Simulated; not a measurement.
# Al(100) / 6.0 Å vacuum / Al(100): current against voltage

How does Al(100) / 6.0 Å vacuum / Al(100) conduct as the bias rises, and where does the voltage fall?

Main program and level: unnamed code; plane-wave DFT, PBE, PAW files; density and current solved under bias between two reservoirs (Landauer), atoms on ideal sites.

### Step 1. The starting structure

The cell holds 24 atoms: 24 Al. Its edges and angles: a = 2.862 Å, b = 2.862 Å, c = 64.528 Å, α = 90.0°, β = 90.0°, γ = 90.0°. It derives from Al. Regions: left lead, 12 atoms (12 Al); right lead, 12 atoms (12 Al). Vacuum lies along c.

### Step 2. Current against voltage

The density is solved on a 7×7 mesh with one point along the slab's normal, since vacuum closes the cell; the transmission takes a finer 14×14 mesh, because tunnelling weighs small parts of the zone. The current is taken at 300 K, and the energy step of 0.036 eV resolves that Fermi function; the density is filled with the wider smearing of 0.1 eV, which the coarser mesh needs. The outer part of each lead acts as a reservoir.

V

File input.yaml:

```yaml
crystal:
  lattice:
    - [2.862347037, 0.0, 0.0]
    - [0.0, 2.862347037, 0.0]
    - [0.0, 0.0, 64.52767]
  atoms:
    - { symbol: Al, position: [0.0, 0.0, 0.1084805944] }
    - { symbol: Al, position: [0.5, 0.5, 0.139846751] }
    - { symbol: Al, position: [0.0, 0.0, 0.1712129076] }
    - { symbol: Al, position: [0.5, 0.5, 0.2025790641] }
    - { symbol: Al, position: [0.0, 0.0, 0.2339452207] }
    - { symbol: Al, position: [0.5, 0.5, 0.2653113773] }
    - { symbol: Al, position: [0.0, 0.0, 0.2966775338] }
    - { symbol: Al, position: [0.5, 0.5, 0.3280436904] }
    - { symbol: Al, position: [0.0, 0.0, 0.359409847] }
    - { symbol: Al, position: [0.5, 0.5, 0.3907760035] }
    - { symbol: Al, position: [0.0, 0.0, 0.4221421601] }
    - { symbol: Al, position: [0.5, 0.5, 0.4535083167] }
    - { symbol: Al, position: [0.5, 0.5, 0.5464916833] }
    - { symbol: Al, position: [0.0, 0.0, 0.5778578399] }
    - { symbol: Al, position: [0.5, 0.5, 0.6092239965] }
    - { symbol: Al, position: [0.0, 0.0, 0.640590153] }
    - { symbol: Al, position: [0.5, 0.5, 0.6719563096] }
    - { symbol: Al, position: [0.0, 0.0, 0.7033224662] }
    - { symbol: Al, position: [0.5, 0.5, 0.7346886227] }
    - { symbol: Al, position: [0.0, 0.0, 0.7660547793] }
    - { symbol: Al, position: [0.5, 0.5, 0.7974209359] }
    - { symbol: Al, position: [0.0, 0.0, 0.8287870924] }
    - { symbol: Al, position: [0.5, 0.5, 0.860153249] }
    - { symbol: Al, position: [0.0, 0.0, 0.8915194056] }
kpoints:
  mp_grid: { grid: [7, 7, 1] }
hamiltonian:
  xc: pbe
scf:
  occupations: { method: fermi_dirac, width: 0.1 }
  max_iter: 80
output:
  current_voltage:
    leads: [[5, 7], [17, 19]]
    bias: [0.3, 0.6, 1.0, 1.5, 2.0, 2.5, 3.0]
    kmesh: [14, 14]
    de: 0.036
    electrode_ends: [11, 12]
  write_potential: true
  write_density: true
  volumetric_format: npy
  elf: true
```

On the command line:

```sh
$ dft run input.yaml --threads 8 --pin off --max-ram 14336MiB --backend cpu --events-out ev --progress --plain --runs-dir out
```

Numbers of over 12 decimals in the logs are rounded to 6 here.

The log of the run:

```text
Engine: dft, aarch64-unknown-linux-gnu
Pseudopotentials: kind: paw
Pseudopotential: Al, paw, valence charge 3, recommended cutoff 420 eV (normal), Al.paw
Functional definition: PBE
  parameter kappa = 0.804
  parameter beta = 0.066725
  exchange = pbe_x(kappa = kappa, mu = beta*pi^2/3)
  correlation = pbe_c(beta = beta)
Crystal: 24 atoms, lattice volume = 528.677 Å³
Basis set: ecut = 420 eV, 10331 PW (Γ)
Bands: 60, of which v1, the nominal top of the filled ones, is band 36 counted from 1 (35 counted from 0)
Symmetry: 16 space group operations
Space group: P4/mmm (ITA 123), of the structure as read, at distance tolerance 8.1e-5 Å
k-points: 10 of 49
Non-local potential: Al, projectors of the file, l = 0: 2, l = 1: 2, l = 2: 1
PAW form: soft (Blöchl's): semilocal exchange-correlation on the pseudo side does not see the compensation charge
PAW one-centre angular grid: Al, 110 points (default); XC on 64 Gauss nodes
Initial density: superposition of atomic densities (neutral atoms: chi_scale 0, normalization atom), corrected by the library's trained network
Initial wavefunctions: pseudopotential atomic-orbital guess
Functional: x = pbe(κ = 0.804, μ = 0.219515), c = pbe(β = 0.066725)
SCF iter   1: F=—  HF=-12898.668060 eV  |F-HF|=—  |Δ(HF+E_count)|=         —  Δρ=2.43e-3  dr2=2.26e0  ethr=1.77e-3  ⟨swp⟩=13.1  Hψ=4616  notcnv=0  defer=19
preconditioner: auto → LDOS  [metal: Δε(μ)=0.018 eV  Ē_g=6.781 eV  σ=0.100 eV  W_gap=0.05  n_scr=40 (ndim 8)  ℏωp=13.7 eV  f_vac=0.175  D(μ)=9.23/eV (n_scr^D=36)  β→1.0]
SCF iter   2: F=—  HF=-12898.614241 eV  |F-HF|=—  |Δ(HF+E_count)|=   5.38e-2  Δρ=6.55e-4  dr2=4.78e-3  ethr=1.77e-3  ⟨swp⟩=2.1  Hψ=726  notcnv=0  defer=33
SCF iter   3: F=—  HF=-12898.616791 eV  |F-HF|=—  |Δ(HF+E_count)|=   2.55e-3  Δρ=1.56e-4  dr2=7.28e-4  ethr=6.64e-6  ⟨swp⟩=2.7  Hψ=1070  notcnv=0  defer=39
SCF iter   4: F=—  HF=-12898.616730 eV  |F-HF|=—  |Δ(HF+E_count)|=   6.11e-5  Δρ=4.53e-5  dr2=3.98e-5  ethr=1.01e-6  ⟨swp⟩=2.3  Hψ=868  notcnv=0  defer=39
SCF iter   5: F=—  HF=-12898.616757 eV  |F-HF|=—  |Δ(HF+E_count)|=   2.73e-5  Δρ=1.82e-5  dr2=7.65e-6  ethr=5.53e-8  ⟨swp⟩=2.2  Hψ=944  notcnv=0  defer=39
SCF iter   6: F=—  HF=-12898.616756 eV  |F-HF|=—  |Δ(HF+E_count)|=   1.01e-6  Δρ=5.30e-6  dr2=7.56e-7  ethr=1.06e-8  ⟨swp⟩=2.4  Hψ=835  notcnv=0  defer=39
SCF iter   7: F=-12898.616756 eV  HF=-12898.616756 eV  |F-HF|=4.08e-8  |Δ(HF+E_count)|=   4.21e-8  Δρ=1.51e-6  dr2=6.43e-8  ethr=1.39e-10  ⟨swp⟩=28.6  Hψ=3559  notcnv=0
SCF 1 converged in 7 iterations: F = -12898.616756 eV  dr2 = 6.43e-8
  greatest PAW one-centre occupation: 0.477 electrons in one spin orbital (limit 2), on the Al atom at site 23 (counted from 0), in its partial waves of l = 0
bias +0 V, iteration  1: dr2 7.67e-2 eV, mean Fermi level 4.9553 eV
bias +0 V, iteration  2: dr2 6.36e-4 eV, mean Fermi level 4.9526 eV
bias +0 V, iteration  3: dr2 7.98e-5 eV, mean Fermi level 4.9521 eV
bias +0 V, iteration  4: dr2 1.68e-6 eV, mean Fermi level 4.9520 eV
bias +0 V, iteration  5: dr2 1.30e-7 eV, mean Fermi level 4.9519 eV
bias +0 V, iteration  6: dr2 5.42e-9 eV, mean Fermi level 4.9519 eV
bias +0.3 V, iteration  1: dr2 3.53e1 eV, mean Fermi level 4.9387 eV
bias +0.3 V, iteration  2: dr2 2.13e0 eV, mean Fermi level 4.9490 eV
bias +0.3 V, iteration  3: dr2 9.09e-4 eV, mean Fermi level 4.9531 eV
bias +0.3 V, iteration  4: dr2 1.43e-4 eV, mean Fermi level 4.9520 eV
bias +0.3 V, iteration  5: dr2 3.68e-6 eV, mean Fermi level 4.9523 eV
bias +0.3 V, iteration  6: dr2 7.14e-7 eV, mean Fermi level 4.9523 eV
bias +0.3 V, iteration  7: dr2 2.82e-7 eV, mean Fermi level 4.9524 eV
bias +0.3 V, iteration  8: dr2 1.96e-8 eV, mean Fermi level 4.9524 eV
bias +0.6 V, iteration  1: dr2 1.54e-3 eV, mean Fermi level 4.9532 eV
bias +0.6 V, iteration  2: dr2 5.69e-5 eV, mean Fermi level 4.9531 eV
bias +0.6 V, iteration  3: dr2 1.80e-6 eV, mean Fermi level 4.9531 eV
bias +0.6 V, iteration  4: dr2 2.55e-7 eV, mean Fermi level 4.9531 eV
bias +0.6 V, iteration  5: dr2 6.01e-9 eV, mean Fermi level 4.9531 eV
bias +1 V, iteration  1: dr2 1.64e-3 eV, mean Fermi level 4.9542 eV
bias +1 V, iteration  2: dr2 2.48e-4 eV, mean Fermi level 4.9546 eV
bias +1 V, iteration  3: dr2 7.31e-6 eV, mean Fermi level 4.9547 eV
bias +1 V, iteration  4: dr2 5.24e-7 eV, mean Fermi level 4.9548 eV
bias +1 V, iteration  5: dr2 5.15e-8 eV, mean Fermi level 4.9548 eV
bias +1.5 V, iteration  1: dr2 1.99e-4 eV, mean Fermi level 4.9562 eV
bias +1.5 V, iteration  2: dr2 1.94e-5 eV, mean Fermi level 4.9557 eV
bias +1.5 V, iteration  3: dr2 9.51e-7 eV, mean Fermi level 4.9554 eV
bias +1.5 V, iteration  4: dr2 4.73e-8 eV, mean Fermi level 4.9553 eV
bias +2 V, iteration  1: dr2 1.72e-4 eV, mean Fermi level 4.9566 eV
bias +2 V, iteration  2: dr2 1.52e-5 eV, mean Fermi level 4.9552 eV
bias +2 V, iteration  3: dr2 9.22e-7 eV, mean Fermi level 4.9547 eV
bias +2 V, iteration  4: dr2 6.30e-8 eV, mean Fermi level 4.9545 eV
bias +2.5 V, iteration  1: dr2 9.68e-4 eV, mean Fermi level 4.9556 eV
bias +2.5 V, iteration  2: dr2 1.18e-4 eV, mean Fermi level 4.9537 eV
bias +2.5 V, iteration  3: dr2 8.00e-6 eV, mean Fermi level 4.9527 eV
bias +2.5 V, iteration  4: dr2 2.47e-7 eV, mean Fermi level 4.9526 eV
bias +2.5 V, iteration  5: dr2 4.86e-8 eV, mean Fermi level 4.9526 eV
bias +3 V, iteration  1: dr2 3.64e-4 eV, mean Fermi level 4.9532 eV
bias +3 V, iteration  2: dr2 3.94e-5 eV, mean Fermi level 4.9515 eV
bias +3 V, iteration  3: dr2 4.28e-6 eV, mean Fermi level 4.9508 eV
bias +3 V, iteration  4: dr2 3.66e-7 eV, mean Fermi level 4.9506 eV
bias +3 V, iteration  5: dr2 3.78e-8 eV, mean Fermi level 4.9506 eV
transmission: 122 of 1152 steps passed
transmission: 234 of 1152 steps passed
[...]
transmission: 1152 of 1152 steps passed
WARN: The output density's exchange-correlation potential varies sharply where the density is thin. Do not read a vacuum level from v_tot or v_xc, or from such a field of the output density. On a cell that repeats whose density bears no net charge and no dipole along the vacuum's axis use v_es (v_loc + v_h of the components); under efield.dipole_correction with no amplitude use v_es + v_field, which holds any externa [...]
SCF converged after 7 iterations
Free energy (F): -12898.616756 eV
Harris-Foulkes:  -12898.616756 eV  (|F-HF|=4.08e-8)
Internal energy: -12898.312218 eV  (E = F + TS)
E sigma→0 (E₀):  -12898.464487 eV
Entropy (-TS):   -0.304538 eV (-12.689 meV/atom)
Fermi energy:    4.964785 eV
--- Per-component energies (eV) ---
  E_band       = 46.229080
  E_kinetic    = 534.731239
  E_local      = -16261.882656  (includes V_loc(G=0)·N_el)
  E_nonlocal   = 248.723657
  E_hartree    = 8149.211516
  E_xc         = -947.135034
  E_vxc        = -686.310896  (∫ρ·V_xc dr)
  E_paw        = -11215.573987  (= ΣΔE_a)
  E_vpaw       = -87.455854  (= ΣTr[D̂ρ^β])
  E_aug_tail   = -0.000053  (compensation charges beyond the density's cutoff)
  E_ewald      = 6593.613100
  E_smearing   = -0.304538  (= −TS)
  E_closure    = 0.000000  (closes the sum)
  Σ components = -12898.616756   (vs F -12898.616756, Δ=0.00e0)
--- Band table (eV; the first three rows and the last of 10) ---
  k-point 0: bands = [... 32 lower, 7.9713, 8.3159, 8.7918, 9.3120, 9.5143, 10.2115, 10.2115, 10.3856, ... 20 higher]
  k-point 1: bands = [... 32 lower, 6.7523, 6.7623, 6.8903, 6.9220, 7.2959, 7.3569, 7.3570, 7.4892, ... 20 higher]
  k-point 2: bands = [... 32 lower, 3.8168, 3.8582, 4.1735, 4.1738, 4.7617, 4.7623, 5.4506, 5.4531, ... 20 higher]
  k-point 9: bands = [... 32 lower, 4.1284, 4.1288, 4.3833, 4.3838, 4.8164, 4.8170, 4.8172, 4.8203, ... 20 higher]
--- Current–voltage curve ---
  leads      : [5, 7] from 7.00 to 29.26 and [17, 19] from 35.26 to 57.53 Å, reservoirs outside 21.17 and 43.36
  electrodes : end at 29.26 and 35.26 Å
  density    : 116 bands, filled at a thermal energy of 1.000e-1 eV; current at 300 K
  bias (V)   current (A)   every other point   every other energy   edges, levels   drop (V)   electrons moved   misfit (meV)   iterations
        +0      0.0000e0            0.0000e0             0.0000e0        0.0000e0     +0.000            0.00e0           51.3   6
      +0.3     1.4220e-7           1.6399e-7            1.3885e-7      1.4025e-11     +0.294           4.48e-3           50.9   8
      +0.6     3.0178e-7           3.4156e-7            2.9572e-7      9.1433e-11     +0.591           9.05e-3           50.8   5
        +1     4.5658e-7           5.3398e-7            4.5825e-7      4.5111e-11     +0.989           1.52e-2           50.8   5
      +1.5     7.1929e-7           7.2956e-7            7.1821e-7      4.0127e-10     +1.485           2.28e-2           50.9   4
        +2     9.4974e-7           9.6583e-7            9.4913e-7      2.8303e-10     +1.981           3.03e-2           51.3   4
      +2.5     1.2168e-6           1.1958e-6            1.2156e-6      4.8112e-10     +2.476           3.78e-2           51.9   5
        +3     1.5893e-6           1.5489e-6            1.5900e-6      6.5399e-10     +2.971           4.53e-2           52.6   5
  At 0 V the conductance is 4.0809e-7 S, 4.9809e12 S/m².
```

The job ended after 7 min (8 threads of Arm Neoverse V1, shared host; peak memory 3.3 GiB).

In the SCF lines HF is the Harris–Foulkes energy and dr2 the Hartree energy of the density residual, in eV; the loop may stop once dr2 is under the threshold and the program's other checks hold. Hψ counts applications of the Hamiltonian.

This step gave:

| Quantity | Value |
| --- | --- |
| free energy | -12898.6168 eV |
| energy at zero smearing | -12898.4645 eV |
| Fermi energy | 4.965 eV |
| conductance at 0 V | 4.98e12 S/m² |
| conductance at 0 V per cell | 0.005267 G₀ |
| current at 0.3 V | 1.42e-7 A |
| voltage drop at 0.3 V | 0.2937 V |
| current at 0.6 V | 3.02e-7 A |
| voltage drop at 0.6 V | 0.5912 V |
| current at 1 V | 4.57e-7 A |
| voltage drop at 1 V | 0.9893 V |
| current at 1.5 V | 7.19e-7 A |
| voltage drop at 1.5 V | 1.485 V |
| current at 2 V | 9.50e-7 A |
| voltage drop at 2 V | 1.981 V |
| current at 2.5 V | 1.22e-6 A |

Cell area 8.193 Å². Table of current through one cell, I by bias:

```csv
bias (V),"current through one cell, I (μA)"
0.00,0
0.30,0.142
0.60,0.302
1.00,0.457
1.50,0.719
2.00,0.950
2.50,1.22
3.00,1.59
```

Curves for up to five of the biases; the window between the two Fermi levels is ±V/2. Transmission per spin, zone mean against energy, zero at the mean Fermi level; read off at these points:

```
energy (eV)      0 V    0.6 V    1.5 V      2 V      3 V
      -1.60        -        -        -        -  0.00153
      -1.40        -        -        -        -  0.00193
      -1.20        -        -        -  0.00146  0.00203
      -1.00        -        -   7.2e-4   6.2e-4  0.00250
      -0.80        -        -   6.7e-4  0.00174  0.00209
      -0.60        -        -  0.00163  0.00149  0.00146
      -0.50        -  0.00726   0.0315  0.00248  0.00170
      -0.40        -  0.00282  0.00176  0.00152  0.00204
      -0.20   0.0361  0.00392  0.00388  0.00347  0.00200
      -0.07  0.00456   0.0139  0.00313  0.00291  0.00172
       0.00  0.00488  0.00498  0.00555  0.00688  0.00164
       0.20   0.0484  0.00929  0.00893  0.00568  0.00887
       0.40        -  0.00867  0.00773  0.00958  0.00432
       0.47        -   0.0118  0.00900  0.00997   0.0344
       0.60        -        -  0.00792  0.00926  0.00569
       0.76        -        -  0.00956   0.0203  0.00749
       0.80        -        -   0.0105   0.0128  0.00829
       0.94        -        -   0.0236   0.0111   0.0160
       1.00        -        -   0.0152   0.0122   0.0188
       1.20        -        -        -   0.0200   0.0206
       1.40        -        -        -        -   0.0186
       1.60        -        -        -        -   0.0278
```

The open channels of the leads at 0 V, zone mean by energy, zero at the Fermi level:

```
energy (eV)  channels left  channels right
     -0.288           1.62            1.62
     -0.252           1.54            1.54
     -0.216           1.54            1.54
     -0.180           1.60            1.60
     -0.144           1.60            1.60
     -0.108           1.62            1.62
     -0.072           1.66            1.66
     -0.036           1.66            1.66
      0.000           1.62            1.62
      0.036           1.62            1.62
      0.072           1.62            1.62
      0.108           1.70            1.70
      0.144           1.68            1.68
      0.180           1.67            1.67
      0.216           1.63            1.63
      0.252           1.63            1.63
      0.288           1.63            1.63
```

Table of Hartree potential energy less that at 0 V, planar mean by z:

```
z (Å)  0.3 V (eV)  0.6 V (eV)  1 V (eV)  1.5 V (eV)  2 V (eV)  2.5 V (eV)  3 V (eV)
  0.0    -0.00604     -0.0117   -0.0242     -0.0345   -0.0373     -0.0315   -0.0263
  2.5      0.0678       0.137     0.224       0.334     0.449       0.571     0.692
  5.0       0.136       0.274     0.455       0.681     0.907        1.14      1.36
  7.5       0.150       0.301     0.502       0.753      1.00        1.25      1.50
 10.0       0.150       0.301     0.502       0.753      1.00        1.25      1.50
 12.5       0.150       0.301     0.502       0.753      1.00        1.25      1.50
 15.0       0.150       0.301     0.502       0.753      1.00        1.25      1.50
 17.5       0.150       0.300     0.502       0.752      1.00        1.25      1.49
 20.0       0.149       0.299     0.500       0.750     0.997        1.24      1.49
 22.5       0.149       0.300     0.501       0.751     0.999        1.24      1.49
 25.0       0.149       0.299     0.501       0.750     0.998        1.24      1.49
 27.5       0.149       0.299     0.499       0.748     0.994        1.24      1.48
 30.0       0.150       0.302     0.506       0.758      1.01        1.25      1.50
 32.5     -0.0218     -0.0437   -0.0670     -0.0896    -0.107      -0.122    -0.136
 35.0      -0.147      -0.296    -0.495      -0.744    -0.995       -1.25     -1.50
 37.5      -0.146      -0.294    -0.492      -0.740    -0.988       -1.24     -1.49
 40.0      -0.147      -0.296    -0.495      -0.744    -0.993       -1.24     -1.50
 42.5      -0.145      -0.292    -0.490      -0.737    -0.985       -1.24     -1.49
 45.0      -0.143      -0.288    -0.482      -0.725    -0.970       -1.22     -1.46
 47.5      -0.148      -0.297    -0.494      -0.740    -0.988       -1.24     -1.49
 50.0      -0.152      -0.303    -0.503      -0.754     -1.01       -1.26     -1.51
 52.5      -0.150      -0.300    -0.499      -0.749    -0.999       -1.25     -1.50
 55.0      -0.145      -0.292    -0.487      -0.733    -0.982       -1.23     -1.48
 57.5      -0.146      -0.293    -0.488      -0.735    -0.984       -1.24     -1.49
 60.0      -0.135      -0.271    -0.454      -0.675    -0.889       -1.10     -1.30
 62.5     -0.0661      -0.132    -0.225      -0.333    -0.431      -0.520    -0.609
```

Valence density in the ca plane at fractional y = 0.000, with atoms of Al within 0.2 Å of it. It is the smooth field of the valence electrons, not physical close to the nuclei.

Ten even steps from '0' (0.00 e/Å³) to '9' (0.22 e/Å³), each cell a mean:
```
86556885347875567853368765678633564200000000
87667898679976678987799776779877763100000000
88888899999888888999998888888999853100000000
88998889998889988899998889988999742100000000
88888889999888888899998888888999752100000000
87777899889987778998899877789998863100000000
87666896458976667974579766678755664100000000
86556884336875557853358755578533564200000000
```
Columns run along c (16.0 Å, from fractional 0.72 to 0.97 of the cell), rows up along a (2.9 Å). Atoms in or near the plane, at fractional coordinates: Al at (0.77, 0.00), Al at (0.83, 0.00), Al at (0.89, 0.00).

(Continued in part 2 of 2.)

[Logs are printed without paths, hosts, clocks, repeated set-up lines and the standing remarks that a program may print on its own settings, such as how far it seeks lower states.]

[Hosts, paths, dates, database ids (printed as entryN), source tags and the programs' standing remarks are cut or masked in the printed files.]
